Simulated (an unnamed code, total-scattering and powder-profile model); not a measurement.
# A powder scan of Mg2B4Ru

Simulated profile: kinematic lines, pseudo-Voigt shape with a Gaussian part from the instrument and a Lorentzian part 0.9λ/(D cos θ) + 4ε tan θ from the sample; no absorption or asymmetry.

Set-up: Mo Kα1+Kα2 X-rays, λ = 0.709319 Å (Kα1); 2° to 35° in steps of 0.01°; instrument width H² = U tan²θ + V tan θ + W with U = 0.0149, V = -0.00439, W = 0.0105 deg²; strongest peak 10000 counts, Poisson noise, background 5 % of it at low angle. The phase is pure Mg2B4Ru. A made-up structure: cell and coordinates come from a r2SCAN relaxation of a made-up starting structure. Peaks picked from the smoothed scan:

```csv
2θ (°),height,FWHM (°)
5.781,100.0,0.120
11.573,14.5,0.139
12.427,34.2,0.148
13.734,17.5,0.152
14.873,7.5,0.164
16.002,32.8,0.167
17.376,12.4,0.168
18.096,3.5,0.179
18.996,59.0,0.218
19.788,2.7,0.177
21.515,21.8,0.202
23.229,0.9,0.112
23.682,5.8,0.111
24.281,8.1,0.052
24.418,11.7,0.240
24.985,3.0,0.075
25.177,3.5,0.135
27.021,6.6,0.155
27.666,2.2,0.079
28.011,3.7,0.119
28.166,2.1,0.070
28.919,1.5,0.076
29.202,11.2,0.094
29.578,11.8,0.204
29.795,8.0,0.087
30.019,6.3,0.087
30.196,2.4,0.048
30.979,1.6,0.115
31.503,1.2,0.102
32.317,3.1,0.116
32.492,1.6,0.085
33.176,7.9,0.113
33.381,4.3,0.074
34.477,3.9,0.101
34.693,6.2,0.112
34.926,2.4,0.080
```

Picked widths are read at half the prominence, so those of peaks with close neighbours or at the end of the range are artefacts. Some picked peaks are Kα2 partners.

**Task.** Index the well-separated peaks and refine the cell.

On orthorhombic axes (1/d² = h²/a² + k²/b² + l²/c²) the peaks free of neighbours at other d are 5.781° = 002, 11.573° = 004, 12.427° = 011, 13.734° = 101, 14.873° = 013, 16.002° = 103, 17.376° = 006, 18.096° = 110, 19.788° = 105, 21.515° = 114, 23.682° = 017, 32.317° = 206, 33.176° = 215. Least squares on the picked positions gives a = 3.0349 Å, b = 3.3724 Å, c = 14.0852 Å, r.m.s. 0.0068° in 2θ. The other picked peaks are weak, overlap or lie at the end of the range, and are left out of the fit. Where Kα1 and Kα2 aren't resolved the maximum lies above the Kα1 position, which biases the cell low.

The simulation used a = 3.0354 Å, b = 3.3733 Å, c = 14.0883 Å in Immm, with crystallites of 200 nm; 39 lines above 0.2 % of the strongest lie in the range and 36 maxima were picked. The fitted edges miss the true ones by up to 0.0032 Å.

All indices obey h+k+l=2n, so the lattice is body-centred (I). The space group sets no further condition on zones or rows. Absences alone leave I222, I2_12_12_1, I2mm, Im2m, Imm2 and Immm; intensities must choose among them.

Cost of the run (unnamed code, cell relaxation, r2SCAN, Mg2B4Ru, 7 atoms, k-mesh 11×11×11, cutoff 500 eV): 1.7 min of wall time on 4 threads of Arm Neoverse V1, shared host.

[Logs are printed without paths, hosts, clocks, repeated set-up lines and the standing remarks that a program may print on its own settings, such as how far it seeks lower states.]

[A formula made up here can match a known compound.]
